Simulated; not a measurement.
**K on Ni(100): change of the work function**

How does one ordered layer of K (hollow site) change the work function of Ni(100), and what dipole does each adsorbate carry?

Calculated with an electronic-structure code; plane-wave DFT, PBE, built-in PAW.

### Step 1. Starting point

The cell holds 4 atoms: 4 Ni. Cell: a = 2.489 Å, b = 2.489 Å, c = 23.280 Å, α = 90.0°, β = 90.0°, γ = 90.0°. Vacuum lies along c.

### Step 2. The clean slab

The bare slab comes first, as the zero from which every change is counted. The two lowest layers are held at bulk places and the upper ones relax. The dipole correction removes the false field that a one-sided slab makes across the periodic vacuum, so each face gets a flat vacuum level of its own.

Input file input.yaml:

```yaml
crystal:
  lattice:
    - [2.4890158698, 0.0, 0.0]
    - [0.0, 2.4890158698, 0.0]
    - [0.0, 0.0, 23.28]
  atoms:
    - { symbol: Ni, position: [0.5, 0.5, 0.3865979381], spin: 0.7 }
    - { symbol: Ni, position: [0.0, 0.0, 0.4621993127], spin: 0.7 }
    - { symbol: Ni, position: [0.5, 0.5, 0.5378006873], spin: 0.7 }
    - { symbol: Ni, position: [0.0, 0.0, 0.6134020619], spin: 0.7 }
magnetization:
  spin_polarized: true
kpoints:
  mp_grid: { grid: [12, 12, 1] }
hamiltonian:
  xc: pbe
scf:
  occupations: { method: fermi_dirac, width: 0.1 }
  convergence: { dr2_threshold: 1.0e-08 }
efield:
  axis: 3
  dipole_correction: true
  ramp_position: 0.97
  ramp_width: 0.06
relax:
  f_tol: 0.02
  max_steps: 60
  constraints: [{ sites: [0, 1] }]
output:
  write_potential: true
  write_density: true
  volumetric_format: npy
```

Command:

```
> dft run input.yaml --threads 4 --pin off --max-ram 12288MiB --backend cpu --events-out ev --progress --plain --runs-dir out
```

Numbers of over 12 decimals in the logs are rounded to 6 here.

Output:

```text
Engine: dft, aarch64-unknown-linux-gnu
Pseudopotentials: kind: paw
Pseudopotential: Ni, paw, valence charge 18, recommended cutoff 420 eV (normal), Ni.paw
Functional definition: PBE
  parameter kappa = 0.804
  parameter beta = 0.066725
  exchange = pbe_x(kappa = kappa, mu = beta*pi^2/3)
  correlation = pbe_c(beta = beta)
Crystal: 4 atoms, lattice volume = 144.224 Å³
Basis set: ecut = 420 eV, 2797 PW (Γ), exchange–correlation on 36×36×320 points (8 copies of the dense FFT grid, shifted against one another)
Bands: 45, of which v1, the nominal top of the filled ones, is band 36 counted from 1 (35 counted from 0)
Symmetry: 8 space group operations
k-points: 28 of 144
Non-local potential: Ni, projectors of the file, l = 0: 3, l = 1: 2, l = 2: 3, l = 3: 1
PAW form: soft (Blöchl's): semilocal exchange-correlation on the pseudo side does not see the compensation charge
PAW one-centre angular grid: Ni, 590 points (default); XC on 64 Gauss nodes
Initial density: superposition of atomic densities (neutral atoms: chi_scale 0, normalization atom)
Starting moments: Σ|m| = 2.8 μB on 4 of 4 sites
Initial wavefunctions: pseudopotential atomic-orbital guess
Functional: x = pbe(κ = 0.804, μ = 0.219515), c = pbe(β = 0.066725)
SCF iter   1: F=—  HF=-23353.273584 eV  |F-HF|=—  |Δ(HF+E_count)|=         —  Δρ=2.27e-2 (↑1.48e-2 ↓2.27e-2)  dr2=3.71e0  dr2_m=2.44e-1  M=2.982 μB ∫|m|=3.119 μB  β_m=1.00  ethr=3.10e-3  p=-0.000 e·Å  D=-6.64e-14 V/Å  ΔV_dip=0.00 eV  dr2_dipole=1.59e-8  V_vac-E_F(+/−)=7.12/7.12 eV  ⟨swp⟩=12.1  Hψ=13190  notcnv=0  defer=20
Mixer restart at iter 1: flushing history
efield: sawtooth ramp at fractional position 0.9700 (set: `efield.ramp_position`, or a place that a band, a saddle search or an elastic batch's reference lends), width 0.0600; the density the first Hamiltonian is built on has a dipole p = -0.000 e·Å; the dipole correction subtracts the counter field D = -6.64e-14 V/Å, which shifts the + side's vacuum level by +0.00 eV against the − side's; the planar-averaged density in the ramp window peaks in size at 2.1e-5 e/Å³
preconditioner: auto → LDOS  [metal: Δε(μ)=0.011 eV  Ē_g=6.947 eV  σ=0.100 eV  W_gap=0.03  n_scr=18 (ndim 8)  ℏωp=19.6 eV  f_vac=0.627  D(μ)=8.52/eV (n_scr^D=84)]
spin=Collinear: LDOS preconditioning applied to the charge; magnetization (m = ρ↑ − ρ↓) channel mixes plain (no charge-response kernel on spin).
SCF iter   2: F=—  HF=-23353.965802 eV  |F-HF|=—  |Δ(HF+E_count)|=   6.92e-1  Δρ=1.21e-2 (↑1.21e-2 ↓9.33e-3)  dr2=7.32e-1  dr2_m=5.55e-3  M=2.942 μB ∫|m|=3.205 μB  β_m=0.33  ethr=3.10e-3  p=-0.000 e·Å  D=-5.03e-4 V/Å  ΔV_dip=0.01 eV  dr2_dipole=3.44e-4  V_vac-E_F(+/−)=6.25/6.24 eV  ⟨swp⟩=2.6  Hψ=4391  notcnv=0  defer=71
density mixer auto → msr1: a metal under ldos (density of states about μ 3.98 of a free-electron gas's, 18 screened modes)
SCF iter   3: F=—  HF=-23355.551918 eV  |F-HF|=—  |Δ(HF+E_count)|=    1.59e0  Δρ=4.88e-3 (↑4.88e-3 ↓4.71e-3)  dr2=1.34e-1  dr2_m=2.77e-3  M=2.939 μB ∫|m|=3.247 μB  β_m=0.46  ethr=1.02e-3  p=0.000 e·Å  D=3.79e-5 V/Å  ΔV_dip=-0.00 eV  dr2_dipole=3.40e-4  V_vac-E_F(+/−)=5.73/5.73 eV  ⟨swp⟩=3.0  Hψ=4152  notcnv=0  defer=71
SCF iter   4: F=—  HF=-23356.854318 eV  |F-HF|=—  |Δ(HF+E_count)|=         —  Δρ=5.23e-3 (↑4.55e-3 ↓5.23e-3)  dr2=8.94e-2  dr2_m=2.31e-3  M=2.908 μB ∫|m|=3.268 μB  β_m=0.46  ethr=1.86e-4  p=0.000 e·Å  D=3.25e-4 V/Å  ΔV_dip=-0.01 eV  dr2_dipole=2.72e-4  V_vac-E_F(+/−)=5.25/5.26 eV  ⟨swp⟩=3.1  Hψ=4802  notcnv=0  defer=73
SCF iter   5: F=—  HF=-23357.159715 eV  |F-HF|=—  |Δ(HF+E_count)|=   3.05e-1  Δρ=4.07e-3 (↑1.37e-3 ↓4.07e-3)  dr2=2.79e-2  dr2_m=4.11e-3  M=2.834 μB ∫|m|=3.203 μB  β_m=0.73  ethr=1.24e-4  p=0.000 e·Å  D=4.54e-4 V/Å  ΔV_dip=-0.01 eV  dr2_dipole=8.32e-6  V_vac-E_F(+/−)=5.09/5.10 eV  ⟨swp⟩=2.2  Hψ=4058  notcnv=0  defer=82
SCF iter   6: F=—  HF=-23357.242206 eV  |F-HF|=—  |Δ(HF+E_count)|=   8.25e-2  Δρ=3.24e-3 (↑1.11e-3 ↓3.24e-3)  dr2=1.63e-2  dr2_m=1.92e-3  M=2.757 μB ∫|m|=3.129 μB  β_m=0.87  ethr=3.88e-5  p=0.000 e·Å  D=5.28e-6 V/Å  ΔV_dip=-0.00 eV  dr2_dipole=5.76e-6  V_vac-E_F(+/−)=4.96/4.96 eV  ⟨swp⟩=2.1  Hψ=4145  notcnv=0  defer=90
SCF iter   7: F=—  HF=-23357.242451 eV  |F-HF|=—  |Δ(HF+E_count)|=   2.45e-4  Δρ=1.82e-3 (↑1.56e-3 ↓1.82e-3)  dr2=9.87e-3  dr2_m=8.37e-5  M=2.755 μB ∫|m|=3.127 μB  β_m=0.66  ethr=2.26e-5  p=0.000 e·Å  D=3.27e-4 V/Å  ΔV_dip=-0.01 eV  dr2_dipole=7.54e-5  V_vac-E_F(+/−)=4.88/4.89 eV  ⟨swp⟩=2.4  Hψ=4725  notcnv=0  defer=98
SCF iter   8: F=—  HF=-23357.240247 eV  |F-HF|=—  |Δ(HF+E_count)|=   2.20e-3  Δρ=2.55e-4 (↑1.49e-4 ↓2.55e-4)  dr2=1.70e-4  dr2_m=2.56e-5  M=2.755 μB ∫|m|=3.126 μB  β_m=0.74  ethr=1.37e-5  p=-0.000 e·Å  D=-1.23e-5 V/Å  ΔV_dip=0.00 eV  dr2_dipole=2.02e-6  V_vac-E_F(+/−)=4.91/4.91 eV  ⟨swp⟩=2.0  Hψ=3863  notcnv=0  defer=95
SCF iter   9: F=—  HF=-23357.240285 eV  |F-HF|=—  |Δ(HF+E_count)|=   3.76e-5  Δρ=2.28e-4 (↑1.75e-4 ↓2.28e-4)  dr2=8.95e-5  dr2_m=2.42e-5  M=2.752 μB ∫|m|=3.123 μB  β_m=0.72  ethr=2.35e-7  p=0.000 e·Å  D=1.30e-4 V/Å  ΔV_dip=-0.00 eV  dr2_dipole=5.69e-6  V_vac-E_F(+/−)=4.89/4.89 eV  ⟨swp⟩=3.1  Hψ=5271  notcnv=0  defer=95
SCF iter  10: F=—  HF=-23357.240274 eV  |F-HF|=—  |Δ(HF+E_count)|=   1.09e-5  Δρ=1.36e-4 (↑1.03e-4 ↓1.36e-4)  dr2=4.25e-5  dr2_m=4.06e-6  M=2.751 μB ∫|m|=3.123 μB  β_m=0.67  ethr=1.24e-7  p=-0.000 e·Å  D=-5.54e-5 V/Å  ΔV_dip=0.00 eV  dr2_dipole=1.87e-7  V_vac-E_F(+/−)=4.88/4.88 eV  ⟨swp⟩=2.4  Hψ=4528  notcnv=0  defer=95
SCF iter  11: F=—  HF=-23357.240265 eV  |F-HF|=—  |Δ(HF+E_count)|=   9.06e-6  Δρ=4.36e-5 (↑3.22e-5 ↓4.36e-5)  dr2=6.02e-6  dr2_m=2.16e-7  M=2.751 μB ∫|m|=3.123 μB  β_m=0.74  ethr=5.90e-8  p=-0.000 e·Å  D=-1.22e-5 V/Å  ΔV_dip=0.00 eV  dr2_dipole=2.13e-7  V_vac-E_F(+/−)=4.88/4.88 eV  ⟨swp⟩=2.1  Hψ=3389  notcnv=0  defer=95
SCF iter  12: F=—  HF=-23357.240265 eV  |F-HF|=—  |Δ(HF+E_count)|=   8.11e-7  Δρ=7.83e-6 (↑5.13e-6 ↓7.83e-6)  dr2=2.13e-7  dr2_m=3.28e-8  M=2.751 μB ∫|m|=3.123 μB  β_m=0.71  ethr=8.36e-9  p=-0.000 e·Å  D=-6.07e-7 V/Å  ΔV_dip=0.00 eV  dr2_dipole=4.93e-9  V_vac-E_F(+/−)=4.88/4.88 eV  ⟨swp⟩=2.5  Hψ=4576  notcnv=0  defer=95
SCF iter  13: F=—  HF=-23357.240266 eV  |F-HF|=—  |Δ(HF+E_count)|=   2.53e-7  Δρ=4.72e-6 (↑3.25e-6 ↓4.72e-6)  dr2=1.06e-8  dr2_m=1.72e-8  M=2.751 μB ∫|m|=3.123 μB  β_m=0.85  ethr=2.96e-10  p=-0.000 e·Å  D=-1.92e-7 V/Å  ΔV_dip=0.00 eV  dr2_dipole=6.69e-11  V_vac-E_F(+/−)=4.88/4.88 eV  ⟨swp⟩=2.6  Hψ=4081  notcnv=0  defer=95
[...]
spin=Collinear: LDOS preconditioning applied to the charge; magnetization (m = ρ↑ − ρ↓) channel mixes plain (no charge-response kernel on spin).
SCF iter   2: F=—  HF=-23357.251606 eV  |F-HF|=—  |Δ(HF+E_count)|=   2.08e-3  Δρ=4.93e-4 (↑4.93e-4 ↓4.31e-4)  dr2=2.42e-3  dr2_m=1.26e-5  M=2.753 μB ∫|m|=3.125 μB  β_m=0.33  ethr=1.74e-5  p=0.001 e·Å  D=8.92e-4 V/Å  ΔV_dip=-0.02 eV  dr2_dipole=6.01e-4  V_vac-E_F(+/−)=4.85/4.87 eV  ⟨swp⟩=2.0  Hψ=4020  notcnv=0  defer=97
density mixer auto → msr1: a metal under ldos (density of states about μ 3.61 of a free-electron gas's, 18 screened modes)
SCF iter   3: F=—  HF=-23357.251435 eV  |F-HF|=—  |Δ(HF+E_count)|=   1.70e-4  Δρ=4.88e-4 (↑4.88e-4 ↓2.49e-4)  dr2=7.45e-4  dr2_m=9.23e-5  M=2.753 μB ∫|m|=3.125 μB  β_m=0.45  ethr=3.36e-6  p=0.001 e·Å  D=1.05e-3 V/Å  ΔV_dip=-0.02 eV  dr2_dipole=1.32e-4  V_vac-E_F(+/−)=4.85/4.87 eV  ⟨swp⟩=1.7  Hψ=2899  notcnv=0  defer=97
SCF iter   4: F=—  HF=-23357.251505 eV  |F-HF|=—  |Δ(HF+E_count)|=   7.03e-5  Δρ=2.40e-4 (↑2.32e-4 ↓2.40e-4)  dr2=9.17e-5  dr2_m=6.34e-5  M=2.751 μB ∫|m|=3.123 μB  β_m=0.53  ethr=1.03e-6  p=0.000 e·Å  D=5.67e-4 V/Å  ΔV_dip=-0.01 eV  dr2_dipole=1.16e-5  V_vac-E_F(+/−)=4.86/4.88 eV  ⟨swp⟩=1.7  Hψ=3009  notcnv=0  defer=97
SCF iter   5: F=—  HF=-23357.251553 eV  |F-HF|=—  |Δ(HF+E_count)|=   4.73e-5  Δρ=1.13e-4 (↑1.13e-4 ↓1.13e-4)  dr2=1.01e-5  dr2_m=1.59e-5  M=2.750 μB ∫|m|=3.121 μB  β_m=0.77  ethr=1.27e-7  p=0.000 e·Å  D=2.75e-4 V/Å  ΔV_dip=-0.01 eV  dr2_dipole=3.83e-6  V_vac-E_F(+/−)=4.88/4.88 eV  ⟨swp⟩=2.0  Hψ=4028  notcnv=0  defer=97
SCF iter   6: F=—  HF=-23357.251569 eV  |F-HF|=—  |Δ(HF+E_count)|=   1.68e-5  Δρ=7.85e-5 (↑5.67e-5 ↓7.85e-5)  dr2=3.06e-5  dr2_m=6.48e-7  M=2.749 μB ∫|m|=3.121 μB  β_m=0.66  ethr=1.40e-8  p=0.000 e·Å  D=1.79e-5 V/Å  ΔV_dip=-0.00 eV  dr2_dipole=5.26e-6  V_vac-E_F(+/−)=4.88/4.88 eV  ⟨swp⟩=2.9  Hψ=5168  notcnv=0  defer=97
SCF iter   7: F=—  HF=-23357.251567 eV  |F-HF|=—  |Δ(HF+E_count)|=   2.72e-6  Δρ=2.43e-5 (↑2.43e-5 ↓2.06e-5)  dr2=3.46e-6  dr2_m=1.90e-7  M=2.749 μB ∫|m|=3.120 μB  β_m=0.58  ethr=1.40e-8  p=0.000 e·Å  D=3.63e-5 V/Å  ΔV_dip=-0.00 eV  dr2_dipole=8.58e-7  V_vac-E_F(+/−)=4.88/4.88 eV  ⟨swp⟩=2.1  Hψ=4407  notcnv=0  defer=97
SCF iter   8: F=—  HF=-23357.251567 eV  |F-HF|=—  |Δ(HF+E_count)|=   1.71e-7  Δρ=1.64e-5 (↑7.45e-6 ↓1.64e-5)  dr2=4.31e-7  dr2_m=7.83e-8  M=2.749 μB ∫|m|=3.120 μB  β_m=0.56  ethr=4.80e-9  p=0.000 e·Å  D=4.07e-5 V/Å  ΔV_dip=-0.00 eV  dr2_dipole=1.86e-8  V_vac-E_F(+/−)=4.88/4.88 eV  ⟨swp⟩=2.3  Hψ=3810  notcnv=0  defer=97
SCF iter   9: F=—  HF=-23357.251567 eV  |F-HF|=—  |Δ(HF+E_count)|=   2.09e-7  Δρ=6.24e-6 (↑6.24e-6 ↓6.00e-6)  dr2=8.28e-8  dr2_m=2.06e-8  M=2.748 μB ∫|m|=3.120 μB  β_m=0.54  ethr=5.99e-10  p=0.000 e·Å  D=3.78e-5 V/Å  ΔV_dip=-0.00 eV  dr2_dipole=2.72e-9  V_vac-E_F(+/−)=4.88/4.88 eV  ⟨swp⟩=2.8  Hψ=4699  notcnv=0  defer=97
SCF iter  10: F=—  HF=-23357.251567 eV  |F-HF|=—  |Δ(HF+E_count)|=   6.34e-9  Δρ=4.09e-6 (↑1.47e-6 ↓4.09e-6)  dr2=1.12e-8  dr2_m=8.04e-9  M=2.748 μB ∫|m|=3.120 μB  β_m=0.58  ethr=1.15e-10  p=0.000 e·Å  D=4.37e-5 V/Å  ΔV_dip=-0.00 eV  dr2_dipole=1.51e-10  V_vac-E_F(+/−)=4.88/4.88 eV  ⟨swp⟩=2.6  Hψ=4378  notcnv=0  defer=97
SCF iter  11: F=—  HF=-23357.251567 eV  |F-HF|=—  |Δ(HF+E_count)|=   2.99e-8  Δρ=1.39e-6 (↑1.36e-6 ↓1.39e-6)  dr2=4.68e-9  dr2_m=1.47e-9  M=2.748 μB ∫|m|=3.120 μB  β_m=0.55  ethr=1.56e-11  p=0.000 e·Å  D=4.29e-5 V/Å  ΔV_dip=-0.00 eV  dr2_dipole=9.23e-10  V_vac-E_F(+/−)=4.88/4.88 eV  ⟨swp⟩=2.4  Hψ=4299  notcnv=0  defer=97
SCF iter  12: F=-23357.251567 eV  HF=-23357.251567 eV  |F-HF|=5.46e-10  |Δ(HF+E_count)|=  4.22e-10  Δρ=7.51e-7 (↑2.52e-7 ↓7.51e-7)  dr2=3.17e-9  dr2_m=1.71e-10  M=2.748 μB ∫|m|=3.120 μB  ethr=6.50e-12  p=0.000 e·Å  D=4.46e-5 V/Å  ΔV_dip=-0.00 eV  dr2_dipole=5.60e-10  V_vac-E_F(+/−)=4.88/4.88 eV  ⟨swp⟩=6.8  Hψ=16903  notcnv=0
SCF 3 converged in 12 iterations: F = -23357.251567 eV  dr2 = 3.17e-9
  greatest PAW one-centre occupation: 1.001 electrons in one spin orbital (limit 2), on the Ni atom at site 3 (counted from 0), in its partial waves of l = 1
relax step   3: F+E_penalty+E_count = -23357.25156682 eV  Δ(F+E_penalty+E_count) = -4.782e-3 eV  max|allowed force component| = 1.641e-2 eV/Å  Δτ_max = 0.0268 Å  (12 SCF iters, accepted)
NSCF: frozen V_eff on 28 k-points
the band table was solved once a step of the walk had ended and its energy, with any forces and stress, was formed, with the checks that follow a solve (14613 applications of the Hamiltonian). They found nothing against the state; the energy, forces and stress were not computed again (output.eigenvalues in the input reference)
WARN: The output density's exchange-correlation potential varies sharply where the density is thin. Do not read a vacuum level from v_tot or v_xc, or from such a field of the output density. On a cell that repeats whose density bears no net charge and no dipole along the vacuum's axis use v_es (v_loc + v_h of the components); under efield.dipole_correction with no amplitude use v_es + v_field, which holds any externa [...]
SCF converged after 12 iterations
Magnetization: 2.7484 μB (37.3742 up, 34.6258 down)
Absolute magnetization: 3.1226 μB (∫|ρ↑−ρ↓|, with the PAW one-centre terms)
Spin contamination: 0.0390 ħ² per cell (⟨S²⟩ above its minimum at these occupations)
Per-site moments (μB) at R_I (Å): [(0.762882, 1.026719), (0.693008, 1.026719), (0.696430, 1.007501), (0.757957, 1.007501)]
Free energy (F): -23357.251567 eV
Harris-Foulkes:  -23357.251567 eV  (|F-HF|=5.46e-10)
Internal energy: -23357.011351 eV  (E = F + TS)
E sigma→0 (E₀):  -23357.131459 eV
Entropy (-TS):   -0.240216 eV (-60.054 meV/atom)
Fermi energy:    2.140071 eV
Dipole field:    D = 0.000007 V/Å  (p = 0.000006 e·Å, saw-weighted, corrected)
Work function:   Φ+ = 4.8828 eV   Φ− = 4.8830 eV
Levels:          The Fermi level and band energies are counted from a zero that moves with the ramp; work functions are not
--- Per-component energies (eV) ---
  E_band       = -2276.906321
  E_kinetic    = 1125.839521
  E_local      = -160320.726058  (includes V_loc(G=0)·N_el)
  E_nonlocal   = 2550.732742
  E_hartree    = 78456.156364
  E_xc         = -335.347096
  E_vxc        = -432.080370  (∫ρ·V_xc dr)
  E_paw        = -6525.524441  (= ΣΔE_a)
  E_vpaw       = -2112.983663  (= ΣTr[D̂ρ^β])
  E_aug_tail   = 0.002110  (compensation charges beyond the density's cutoff)
  E_efield     = 0.000000  (sawtooth field / dipole correction)
  E_vefield    = 0.000003  (∫n·V_field dr)
  E_ewald      = 61691.855507
  E_smearing   = -0.240216  (= −TS)
  E_closure    = 0.000000  (closes the sum)
  Σ components = -23357.251567   (vs F -23357.251567, Δ=0.00e0)
--- Forces (eV/Å), atoms counted from 1 ---
  atom   1  Ni    -0.00000000     0.00000000     0.33191270
  atom   2  Ni    -0.00000000     0.00000000    -0.32933477
  atom   3  Ni    -0.00000000     0.00000000    -0.01641471
  atom   4  Ni     0.00000000     0.00000000     0.01384867
  max |Σ_I F_I| component: 1.19e-5 eV/Å
--- Band table (eV; the first three rows and the last of 56) ---
  k-point 0 ↑: bands = [... 32 lower, 1.1728, 1.2119, 1.2119, 1.4613, 1.5649, 1.5845, 1.5845, 2.2601, ... 5 higher]
  k-point 1 ↑: bands = [... 32 lower, 0.9720, 1.0134, 1.3137, 1.3535, 1.3948, 1.5289, 1.6083, 2.6289, ... 5 higher]
  k-point 2 ↑: bands = [... 32 lower, 0.8601, 0.8667, 1.2735, 1.3092, 1.4367, 1.5181, 1.6057, 3.3597, ... 5 higher]
  k-point 27 ↓: bands = [... 32 lower, 2.4956, 2.5557, 2.7827, 2.8183, 5.6265, 5.6265, 8.0826, 8.0826, ... 5 higher]
--- Relaxed structure (3 steps of the walk, 3 accepted, 0 SCFs on fresh bases) ---
  F+E_penalty+E_count = -23357.25156682 eV   max|allowed force component| = 1.641e-2 eV/Å
  atoms:
    - { symbol: Ni, position: [0.5, 0.5, 0.386598] }
    - { symbol: Ni, position: [0.0, 0.0, 0.4621993127] }
    - { symbol: Ni, position: [0.5, 0.5, 0.538752] }
    - { symbol: Ni, position: [0, 0.0, 0.611496] }
```

Elapsed: 47 s, on 4 threads of Arm Neoverse V1, shared host; peak memory 0.6 GiB.

Relaxation path:

```tsv
step	energy less that of the first step (eV)	largest force component (eV/Å)
1	0.0000	0.3940
2	-0.0065	0.2673
3	-0.0113	0.0164
```

The run keeps the 8 symmetry operations that it works with, so distortions that break them were not tested.

The atoms that moved most (Å):

```tsv
atom	dx	dy	dz	length
Ni4	0.000	0.000	-0.044	0.044
Ni3	0.000	0.000	0.022	0.022
```

Numbers from this step:

| Quantity | Value |
| --- | --- |
| energy at zero smearing | -23357.1315 eV |
| total moment | 2.748 μB |
| site moments | 0.7629, 0.6930, 0.6964, 0.7580 μB |
| work function, upper face | 4.883 eV |
| dipole along the normal | 5.64e-6 e·Å |

Running mean over 1.76 Å of the planar mean; the ramp of the sawtooth is left out. Electron's electrostatic potential energy less the Fermi level against z:

z (Å), electron's electrostatic potential energy less the Fermi level (eV) and a bar from the least value:
```
        3        4.9 ##############################
        4        4.9 ##############################
        5        4.9 ##############################
        6        4.8 ##############################
        7        4.4 #############################
        8       -1.7 #################
        9       -9.9 ##
       10      -10.3 #
       11      -10.3 #
       12      -10.2 #
       13      -10.9 
       14      -10.5 #
       15       -4.6 ############
       16        4.0 ############################
       17        4.8 ##############################
       18        4.9 ##############################
       19        4.9 ##############################
       20        4.9 ##############################
```

Site moment by atom:

```tsv
atom	site moment (μB)
Ni1	0.763
Ni2	0.693
Ni3	0.696
Ni4	0.758
```

The relaxation took 3 steps and lowered the energy by 0.011 eV; the largest force on the free atoms ends at 0.016 eV/Å.

The work function of the upper face is 4.88 eV.

(Continued in part 2 of 5.)

[Logs are printed without paths, hosts, clocks, repeated set-up lines and the standing remarks that a program may print on its own settings, such as how far it seeks lower states.]

[Hosts, paths, dates, database ids (printed as entryN), source tags and the programs' standing remarks are cut or masked in the printed files.]

[Maps of the electrostatic potential energy from the program leave out the sawtooth potential of an applied field or a dipole correction, so their vacuum need not be flat; planar profiles and work functions include it.]
